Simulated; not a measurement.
# What other settings do to the phonons of Cd2Ge (model cell, started as cuprite)

Wanted: the effect of changed and faulty phonon settings on Cd2Ge (model cell, started as cuprite).

Main program and level: unnamed code; DFT PBEsol, scalar-relativistic, plane waves, PAW.

The structure was built from a prototype and need not be the compound's stable phase.

In doubt: the program warns that the response may not be converged on this k-mesh, which bears on the force constants and all frequencies.

### Step 1. The structure

Symmetry: Pn-3m, No. 224, cubic system. Conventional cell: a = 5.804 Å, b = 5.804 Å, c = 5.804 Å, α = 90.00°, β = 90.00°, γ = 90.00°. Ge has 4 Cd at 2.51 Å nearest. Nearest to Cd lie 2 Ge at 2.51 Å. Farther neighbours are not listed.

As a file:

```cif
data_structure
_symmetry_space_group_name_H-M 'Pn-3m:1'
_symmetry_Int_Tables_number 224
_cell_length_a 5.8041
_cell_length_b 5.8041
_cell_length_c 5.8041
_cell_angle_alpha 90.000
_cell_angle_beta 90.000
_cell_angle_gamma 90.000
_cell_volume 195.52
loop_
_atom_site_label
_atom_site_type_symbol
_atom_site_symmetry_multiplicity
_atom_site_Wyckoff_symbol
_atom_site_fract_x
_atom_site_fract_y
_atom_site_fract_z
_atom_site_occupancy
Ge1 Ge 2 a 0.00000 0.00000 0.00000 1
Cd1 Cd 4 b 0.25000 0.25000 0.25000 1
```

### Step 2. Zone-centre response

The cell comes from relaxations at this level that are not shown. The zone centre is the only wavevector solved here; it holds the modes that light can see, as far as symmetry allows. The response to a homogeneous field gives the Born charges and the dielectric tensor, and its change with displacement the Raman tensors.

The input, input.yaml:

```yaml
crystal:
  lattice:
    - [5.8040570289, 0.0, 0.0]
    - [0.0, 5.8040570289, 0.0]
    - [0.0, 0.0, 5.8040570289]
  atoms:
    - { symbol: Ge, position: [0.0, 0.0, 0.0] }
    - { symbol: Ge, position: [0.5, 0.5, 0.5] }
    - { symbol: Cd, position: [0.25, 0.25, 0.25] }
    - { symbol: Cd, position: [0.75, 0.75, 0.25] }
    - { symbol: Cd, position: [0.75, 0.25, 0.75] }
    - { symbol: Cd, position: [0.25, 0.75, 0.75] }
kpoints:
  mp_grid: { grid: [4, 4, 4] }
hamiltonian:
  xc: pbesol
scf:
  occupations: { method: fixed }
output:
  eigenvalues: true
phonons:
  method: dfpt
  dielectric: true
  rigid_motions: translations
  raman: true
```

On the command line:

```bash
> dft run input.yaml --threads 8 --pin off --max-ram 14336MiB --backend cpu --events-out ev --progress --plain --runs-dir out
```

Numbers of over 12 decimals in the logs are rounded to 6 here.

What it wrote:

```text
Engine: dft, aarch64-unknown-linux-gnu
Pseudopotentials: kind: paw
Pseudopotential: Ge, paw, valence charge 14, recommended cutoff 420 eV (normal), Ge.paw
Pseudopotential: Cd, paw, valence charge 20, recommended cutoff 420 eV (normal), Cd.paw
Functional definition: PBEsol
  exchange = pbesol_x
  correlation = pbesol_c
Crystal: 6 atoms, lattice volume = 195.522 Å³
Basis set: ecut = 420 eV, 3887 PW (Γ), exchange–correlation on 80×80×80 points (8 copies of the dense FFT grid, shifted against one another)
Bands: 65, of which v1, the nominal top of the filled ones, is band 54 counted from 1 (53 counted from 0)
Symmetry: 48 space group operations
k-points: 24 of 64 (irreducible under 2 space group operations, time reversal used)
Non-local potential: Ge, projectors of the file, l = 0: 2, l = 1: 2, l = 2: 3, l = 3: 1
Non-local potential: Cd, projectors of the file, l = 0: 3, l = 1: 2, l = 2: 2, l = 3: 1
PAW form: soft (Blöchl's): semilocal exchange-correlation on the pseudo side does not see the compensation charge
PAW frozen core: Ge, regenerated for the run's functional, and the local potential with it (the file was generated under x = pbe(κ = 0.804, μ = 0.219515), c = pbe(β = 0.066725))
PAW frozen core: Cd, regenerated for the run's functional, and the local potential with it (the file was generated under x = pbe(κ = 0.804, μ = 0.219515), c = pbe(β = 0.066725))
PAW one-centre angular grid: Ge, 590 points (default); XC on 64 Gauss nodes
PAW one-centre angular grid: Cd, 590 points (default); XC on 64 Gauss nodes
Initial density: superposition of atomic densities (neutral atoms: chi_scale 0, normalization atom), corrected by the library's trained network
Initial wavefunctions: pseudopotential atomic-orbital guess
Functional: x = pbesol(κ = 0.804, μ = 0.123457), c = pbesol(β = 0.046)
SCF iter   1: F=—  HF=-41241.096103 eV  |F-HF|=—  |Δ(HF+E_count)|=         —  Δρ=3.60e-3  dr2=3.72e-2  ethr=1.77e-3  ⟨swp⟩=4.5  Hψ=4635  notcnv=0  defer=204
preconditioner: auto → Resta (q_TF=auto, 2.471 Å⁻¹)  ε∞=3.3  [insulator: Δε(μ)=0.696 eV  Ē_g=15.225 eV  n_scr=56 (ndim 8)  ℏωp=23.2 eV  f_vac=0.211  ε∞_Penn≈3.3]
SCF iter   2: F=—  HF=-41241.086175 eV  |F-HF|=—  |Δ(HF+E_count)|=   9.93e-3  Δρ=9.92e-4  dr2=3.40e-3  ethr=3.44e-5  ⟨swp⟩=2.3  Hψ=2524  notcnv=0  defer=209
SCF iter   3: F=—  HF=-41241.085619 eV  |F-HF|=—  |Δ(HF+E_count)|=   5.56e-4  Δρ=4.60e-4  dr2=6.32e-4  ethr=3.14e-6  ⟨swp⟩=2.2  Hψ=1984  notcnv=0  defer=209
SCF iter   4: F=—  HF=-41241.085718 eV  |F-HF|=—  |Δ(HF+E_count)|=   9.84e-5  Δρ=1.40e-4  dr2=5.68e-5  ethr=5.85e-7  ⟨swp⟩=2.0  Hψ=2114  notcnv=0  defer=209
SCF iter   5: F=—  HF=-41241.085761 eV  |F-HF|=—  |Δ(HF+E_count)|=   4.30e-5  Δρ=4.07e-5  dr2=2.78e-6  ethr=5.26e-8  ⟨swp⟩=2.0  Hψ=2357  notcnv=0  defer=119
SCF iter   6: F=—  HF=-41241.085751 eV  |F-HF|=—  |Δ(HF+E_count)|=   1.01e-5  Δρ=1.87e-5  dr2=4.57e-7  ethr=2.57e-9  ⟨swp⟩=2.0  Hψ=2357  notcnv=0  defer=115
SCF iter   7: F=—  HF=-41241.085751 eV  |F-HF|=—  |Δ(HF+E_count)|=   5.66e-7  Δρ=3.12e-6  dr2=2.58e-8  ethr=4.24e-10  ⟨swp⟩=2.0  Hψ=2357  notcnv=0  defer=115
SCF iter   8: F=—  HF=-41241.085751 eV  |F-HF|=—  |Δ(HF+E_count)|=   3.80e-8  Δρ=6.69e-7  dr2=1.17e-9  ethr=2.39e-11  ⟨swp⟩=2.0  Hψ=2357  notcnv=0  defer=115
SCF iter   9: F=-41241.085751 eV  HF=-41241.085751 eV  |F-HF|=2.18e-11  |Δ(HF+E_count)|=   1.60e-9  Δρ=1.18e-7  dr2=4.31e-11  ethr=1.00e-12  ⟨swp⟩=12.4  Hψ=8464  notcnv=0
SCF 1 converged in 9 iterations: F = -41241.085751 eV  dr2 = 4.31e-11
  greatest PAW one-centre occupation: 1.000 electrons in one spin orbital (limit 2), on the Cd atom at site 5 (counted from 0), in its partial waves of l = 0
DFPT response loops at Γ: preconditioner auto → none (the input reference at scf.mixing.eps_inf says where Resta's filter doesn't serve); β = 0.50; Broyden in place of MSR1
── the response to a field inside a basis, on 10×10×10 k-points: an SCF that follows is theirs, and a resumed run solves both again ──
Bands: 55, of which v1, the nominal top of the filled ones, is band 54 counted from 1 (53 counted from 0)
k-points: 35
Initial density: handed on by an earlier stage of this run
Initial wavefunctions: pseudopotential atomic-orbital guess (no wavefunctions were taken with the density)
Eigensolver: Dense (35 Hₖ)
SCF iter   1: F=—  HF=-41240.747154 eV  |F-HF|=—  |Δ(HF+E_count)|=         —  Δρ=5.52e-4  dr2=3.74e-4  ethr=1.00e-1
preconditioner: auto → Resta (q_TF=auto, 2.471 Å⁻¹)  ε∞=4.4  [insulator: Δε(μ)=0.716 eV  Ē_g=12.612 eV  n_scr=56 (ndim 8)  ℏωp=23.2 eV  f_vac=0.202  ε∞_Penn≈4.4]
SCF iter   2: F=—  HF=-41240.747038 eV  |F-HF|=—  |Δ(HF+E_count)|=   1.16e-4  Δρ=1.99e-4  dr2=7.36e-5  ethr=3.46e-7
SCF iter   3: F=—  HF=-41240.747037 eV  |F-HF|=—  |Δ(HF+E_count)|=   1.33e-6  Δρ=8.42e-5  dr2=1.73e-5  ethr=6.82e-8
SCF iter   4: F=—  HF=-41240.747037 eV  |F-HF|=—  |Δ(HF+E_count)|=   2.96e-7  Δρ=1.99e-5  dr2=7.77e-7  ethr=1.60e-8
SCF iter   5: F=—  HF=-41240.747037 eV  |F-HF|=—  |Δ(HF+E_count)|=   8.70e-8  Δρ=9.07e-6  dr2=1.70e-7  ethr=7.19e-10
SCF iter   6: F=—  HF=-41240.747037 eV  |F-HF|=—  |Δ(HF+E_count)|=   1.09e-7  Δρ=2.00e-6  dr2=9.77e-9  ethr=1.57e-10
SCF iter   7: F=—  HF=-41240.747037 eV  |F-HF|=—  |Δ(HF+E_count)|=   1.02e-8  Δρ=3.27e-7  dr2=2.81e-10  ethr=9.04e-12
SCF iter   8: F=-41240.747037 eV  HF=-41240.747037 eV  |F-HF|=0.00e0  |Δ(HF+E_count)|=  3.06e-10  Δρ=5.93e-8  dr2=1.20e-11  ethr=1.00e-12
SCF 1 converged in 8 iterations: F = -41240.747037 eV  dr2 = 1.20e-11
  greatest PAW one-centre occupation: 1.000 electrons in one spin orbital (limit 2), on the Cd atom at site 3 (counted from 0), in its partial waves of l = 0
DFPT response loops at Γ: mixed as the last ones told, above
DFPT response loops at Γ: mixed as the last ones told, above
WARN: field response: the Raman tensors and χ⁽²⁾ stand inside a basis, whose 10×10×10 points do not settle the susceptibility there: take them as unconverged, whatever they are read to err by, and compare with a denser kpoints.mp_grid
WARN: field response: inside a basis, on 10×10×10 points, no mesh in reach settles it: take ε∞, Z* and everything formed from them with what they may err, as stated (eps_inf_uncertainty, zstar_uncertainty_e), and compare with field_mesh: kpoints on a denser kpoints.mp_grid
WARN: field response: ε∞ stands inside a basis, on 10×10×10 points; the force constants stand on the 4×4×4 k-mesh, whose period is 7.52 times the interband length at k = (0.0000, 0.0000, 0.0000), direct gap 0.825 eV, under 14: take them and everything formed from them as unconverged, and compare with a denser kpoints.mp_grid
SCF converged after 9 iterations
Free energy (F): -41241.085751 eV
Harris-Foulkes:  -41241.085751 eV  (|F-HF|=2.18e-11)
Internal energy: -41241.085751 eV  (E = F + TS)
E sigma→0 (E₀):  -41241.085751 eV
Fermi energy:    6.240813 eV
--- Per-component energies (eV) ---
  E_band       = -2490.691669
  E_kinetic    = 2241.614463
  E_local      = -21324.423836  (includes V_loc(G=0)·N_el)
  E_nonlocal   = 979.860895
  E_hartree    = 9700.831600
  E_xc         = -849.208201
  E_vxc        = -1010.010718  (∫ρ·V_xc dr)
  E_paw        = -20009.264187  (= ΣΔE_a)
  E_vpaw       = -2779.395998  (= ΣTr[D̂ρ^β])
  E_aug_tail   = 0.000596  (compensation charges beyond the density's cutoff)
  E_ewald      = -11983.700792
  E_core_change = 3.203711  (= ΣΔE_core)
  E_smearing   = -0.000000  (= −TS)
  E_closure    = 0.000000  (closes the sum)
  Σ components = -41241.085751   (vs F -41241.085751, Δ=0.00e0)
--- Band table (eV; the first three rows and the last of 24) ---
  k-point 0: bands = [... 50 lower, 4.0687, 6.0827, 6.0827, 6.0827, 6.9078, 6.9433, 6.9433, 10.8861, ... 7 higher]
  k-point 1: bands = [... 50 lower, 4.1318, 4.7908, 6.0314, 6.0314, 7.2773, 8.0989, 8.4236, 9.6884, ... 7 higher]
  k-point 2: bands = [... 50 lower, 4.2039, 4.2039, 5.9542, 5.9542, 8.2366, 8.2366, 10.0584, 10.0584, ... 7 higher]
  k-point 23: bands = [... 50 lower, 3.3717, 4.6334, 4.6334, 4.6334, 9.5281, 9.5281, 9.5281, 10.2026, ... 7 higher]
--- Phonons (Γ-DFPT): 2 representative perturbations + reference, on 24 of 64 k-points (Σ response iterations 8) ---
  k mesh reduced under 2 symmetry operations, with k and −k counted as one. Each operation leaves every solved perturbation unchanged. A smaller set is not considered because the run solves the response to a homogeneous field
  ASR residual: 2.320e-5 → 0.000e0 eV/Å²; symmetrization residual: 1.875e-5 eV/Å²
  ASR residual per site (eV/Å²): 2.32e-5 2.32e-5 1.28e-5 1.28e-5 1.28e-5 1.28e-5
  Γ frequencies (cm⁻¹): 0.00 0.00 0.00 6.81 6.81 6.81 50.67 50.67 50.67 72.95 72.95 175.11 175.11 175.11 183.68 255.48 255.48 255.48
  ε∞ (high-frequency dielectric tensor):
       14.649308     0.000000     0.000000
        0.000000    14.649308     0.000000
        0.000000     0.000000    14.649308
  ε⁰ (static dielectric tensor: ions relaxed, cell fixed):
       16.005112     0.000000     0.000000
        0.000000    16.005112    -0.000000
        0.000000    -0.000000    16.005112
  ε⁰ − ε∞ (ionic part):
        1.355805     0.000000     0.000000
        0.000000     1.355805    -0.000000
        0.000000    -0.000000     1.355805
  softest optical mode at Γ: 6.81 cm⁻¹; the repairs (sum rule, projections) moved no ω² at Γ by more than (1.16 cm⁻¹)²
  Born effective charges Z* (e; rows j = field, columns β = displacement):
    site 0:
        -1.33925   -0.00000   -0.00000
        -0.00000   -1.33925    0.00000
        -0.00000   -0.00000   -1.33925
    site 1:
        -1.33925   -0.00000   -0.00000
        -0.00000   -1.33925    0.00000
        -0.00000   -0.00000   -1.33925
    site 2:
         0.66962    1.04068    1.04068
         1.04068    0.66962    1.04068
         1.04068    1.04068    0.66962
    site 3:
         0.66962    1.04068   -1.04068
         1.04068    0.66962   -1.04068
        -1.04068   -1.04068    0.66962
    site 4:
         0.66962   -1.04068    1.04068
        -1.04068    0.66962   -1.04068
         1.04068   -1.04068    0.66962
    site 5:
         0.66962   -1.04068   -1.04068
        -1.04068    0.66962    1.04068
        -1.04068    1.04068    0.66962
  Z* charge neutrality: 7.089e-3 e pre-enforcement
  solved inside a basis spanned on kpoints, on 10×10×10 k-points transformed towards the longest dipole, which do not settle them: ε∞ is read to err by 1.7e-1, Z* by 4.9e-2 e (field_mesh: kpoints solves on kpoints); Z* is corrected for what the basis lacks
  Raman tensors (in the event stream and the table raman_tensors.tsv): an entry may err by 9.4e1 Å², one of the second-order susceptibility by 5.3e-17 pm/V (basis, points and sum rule); their sum over the sites missed zero by 7.105e-15 Å² ahead of its enforcement
  optical modes at Γ without the LO–TO term, one row a degenerate level:
      ω (cm⁻¹)  modes    IR ((D/Å)²/amu)  static Raman (Å⁴/amu)  depolarisation
          6.81      3             0.0000                 0.0000               —
         50.67      3             0.5929                 0.0000               —
         72.95      2             0.0000                 0.0000               —
        175.11      3             0.0000              4453.7260           0.750
        183.68      1             0.0000                 0.0000               —
        255.48      3             9.2642                 0.0000               —
  optical modes at Γ + LO–TO along q̂ = [1.0000, 0.0000, 0.0000]:
      ω (cm⁻¹)  modes    IR ((D/Å)²/amu)  static Raman (Å⁴/amu)  depolarisation
          6.81      3             0.0000                 0.0000               —
         50.67      2             0.3953                 0.0000               —
         52.05      1             0.1839                 0.0000               —
         72.95      2             0.0000                 0.0000               —
        175.11      3             0.0000              4453.7260           0.750
        183.68      1             0.0000                 0.0000               —
        255.48      2             6.1761                 0.0000               —
        259.95      1             3.1018                 0.0000               —
  optical modes at Γ + LO–TO along q̂ = [0.0000, 1.0000, 0.0000]:
      ω (cm⁻¹)  modes    IR ((D/Å)²/amu)  static Raman (Å⁴/amu)  depolarisation
          6.81      3             0.0000                 0.0000               —
         50.67      2             0.3953                 0.0000               —
         52.05      1             0.1839                 0.0000               —
         72.95      2             0.0000                 0.0000               —
        175.11      3             0.0000              4453.7260           0.750
        183.68      1             0.0000                 0.0000               —
        255.48      2             6.1761                 0.0000               —
        259.95      1             3.1018                 0.0000               —
  optical modes at Γ + LO–TO along q̂ = [0.0000, 0.0000, 1.0000]:
      ω (cm⁻¹)  modes    IR ((D/Å)²/amu)  static Raman (Å⁴/amu)  depolarisation
          6.81      3             0.0000                 0.0000               —
         50.67      2             0.3953                 0.0000               —
         52.05      1             0.1839                 0.0000               —
         72.95      2             0.0000                 0.0000               —
        175.11      3             0.0000              4453.7260           0.750
        183.68      1             0.0000                 0.0000               —
        255.48      2             6.1761                 0.0000               —
        259.95      1             3.1018                 0.0000               —
```

Run time: 6.8 min. Hardware: 8 threads of Arm Neoverse V2, shared host; peak memory 2.7 GiB; 50 min of CPU time.

In the SCF lines HF is the Harris–Foulkes energy and dr2 the Hartree energy of the density residual, in eV; the loop may stop once dr2 is under the threshold and the program's other checks hold. Hψ counts applications of the Hamiltonian.

This step gave:

```yaml
gap_on_the_k_mesh: 0.6670 eV
volume_per_atom: 32.59 Å³
sum_rule_residual_before_enforcement: 2.32e-5 eV/Å²
miss_of_the_charge_sum_rule: 0.007089 e
estimated_error_of_the_dielectric_tensor: 0.1712
estimated_error_of_the_born_charges: 0.04873 e
point_group: m-3m
highest_optical_mode_at_the_zone_centre_no_lo_to_term: 255.5 cm⁻¹
lowest_optical_zone_centre_mode: 6.81 cm⁻¹
mean_high_frequency_dielectric_constant: 14.65
largest_born_charge_third_of_the_trace: -1.339 e
mean_static_dielectric_constant: 16.01
top_of_the_zone_centre_spectrum_with_the_field: 259.9 cm⁻¹
```

Without the LO-TO term. Patterns of degenerate modes are one choice out of their space. The modes at Γ (shares of kinetic energy by element, %):

```
mode  frequency (cm⁻¹)  symmetry  Ge %  Cd %
   1               0.0  acoustic    24    76
   2               0.0  acoustic    24    76
   3               0.0  acoustic    24    76
   4               6.8       T2u     0   100
   5               6.8       T2u     0   100
   6               6.8       T2u     0   100
   7              50.7       T1u    23    77
   8              50.7       T1u    23    77
   9              50.7       T1u    23    77
  10              73.0        Eu     0   100
  11              73.0        Eu     0   100
  12             175.1       T2g   100     0
  13             175.1       T2g   100     0
  14             175.1       T2g   100     0
  15             183.7       A2u     0   100
  16             255.5       T1u    53    47
  17             255.5       T1u    53    47
  18             255.5       T1u    53    47
```

Displacements in mode 8 (50.7 cm⁻¹), the largest set to 1:
```
Ge1 -0.12 -1.00 -0.31
Ge2 -0.12 -1.00 -0.31
Cd3 -0.89  0.02 -0.69
Cd4 -0.45  0.46  0.89
Cd5  0.52  0.63  0.73
Cd6  0.97  0.18 -0.53
```

Displacements in mode 18 (255.5 cm⁻¹), the largest set to 1:
```
Ge1  0.00  0.14  1.00
Ge2  0.00  0.14  1.00
Cd3 -0.34 -0.35 -0.37
Cd4  0.26  0.26 -0.28
Cd5 -0.26  0.26 -0.28
Cd6  0.34 -0.35 -0.37
```

Before it was imposed, the acoustic sum rule was missed by 2.3e-5 eV/Å² and the charge sum rule by 0.0071 e. Small misses are needed for a sound result but don't prove that mesh and cutoff are converged. The lowest optical mode is real, 6.8 cm⁻¹.

The log warns of the k mesh: “the force constants stand on the 4×4×4 k-mesh, whose period is 7.52 times the interband length at k = (0.0000, 0.0000, 0.0000), direct gap 0.825 eV, under 14: take them and everything formed from them as unconverged”.

[end of part 1 of 2]

[Logs are printed without paths, hosts, clocks, repeated set-up lines and the standing remarks that a program may print on its own settings, such as how far it seeks lower states.]

[Hosts, paths, dates, database ids (printed as entryN), source tags and the programs' standing remarks are cut or masked in the printed files.]
